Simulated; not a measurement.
## H-GaN-H chair monolayer: dipole of the cell against applied field, fitted and tested on a withheld row

System: H-GaN-H chair monolayer, 2 H, 1 N and 1 Ga in the cell. Cell as run: a = 3.141, b = 3.141, c = 21.279 Å, angles 90.0, 90.0, 120.0°, 4 atoms. From the study “H-GaN-H chair monolayer in a perpendicular field”.

Method: plane-wave DFT, LDA, built-in PAW; response to a field along the normal, atoms held. The program's warnings: xc potential rough in thin density. Semilocal functionals give gaps that are too small, and excitons are not included. The field series itself is without spin-orbit coupling.

Results; the value marked ? is withheld:

```csv
applied field (V/Å),dipole of the cell (e·Å)
-0.3,-0.2109
-0.1,-0.1778
0,-0.1612
0.1,?
0.5,-0.0775
```

**Question.** Choose a law, fit it, and give the withheld dipole of the cell (applied field = 0.1 V/Å).

**Law.** In a weak field the induced dipole is proportional to the field, so the points should lie on a straight line whose intercept is the permanent dipole. In symbols, p = c0 + c1 F, with dipole of the cell in e·Å.

**Fit.** Least squares on 4 rows: the means are 0.025 for F and -0.15685 for the value; the sums about the means are Sxx = 0.3475 and Sxy = 0.057985. So c1 = Sxy/Sxx = 0.166863 and c0 = -0.15685 − c1 × 0.025 = -0.161022.

```csv
applied field (V/Å),computed,fit,computed − fit
-0.3,-0.2109,-0.21108,0.00018
-0.1,-0.1778,-0.17771,-0.00009
0,-0.1612,-0.16102,-0.00018
0.5,-0.0775,-0.07759,0.00009
```

The slope, 0.167 e Å²/V, is the response of the cell; times 14.40 eV Å it is a polarisability volume α of 2.4 Å³. Over the cell's area of 8.544 Å², 4πα/A = 3.53 Å, which in a slab model is d (1 − 1/ε).

**Prediction.** At applied field = 0.1 V/Å the law predicts -0.14434 e·Å. The computed value is -0.1446 e·Å, 0.00026 below the prediction (0.2 % of it). The row lies between fitted rows, so this is an interpolation. The miss is 1.9 times the rms residual of the fit, 0.00014.

Measured cost of this study's runs, whether or not they are used above (LDA, GaH2N, 4 atoms, k-mesh 18×18×1, cutoff 420 eV), all on 2 threads of Arm Neoverse V2, shared host:

| run | runs | wall time |
| --- | --- | --- |
| SCF, bands and DOS | 2 | 30 to 31 s each |
| SCF and bands | 3 | 7.3 to 8 s each |

[Logs are printed without paths, hosts, clocks, repeated set-up lines and the standing remarks that a program may print on its own settings, such as how far it seeks lower states.]

[Hosts, paths, dates, database ids (printed as entryN), source tags and the programs' standing remarks are cut or masked in the printed files.]

[Maps of the electrostatic potential energy from the program leave out the sawtooth potential of an applied field or a dipole correction, so their vacuum need not be flat; planar profiles and work functions include it.]
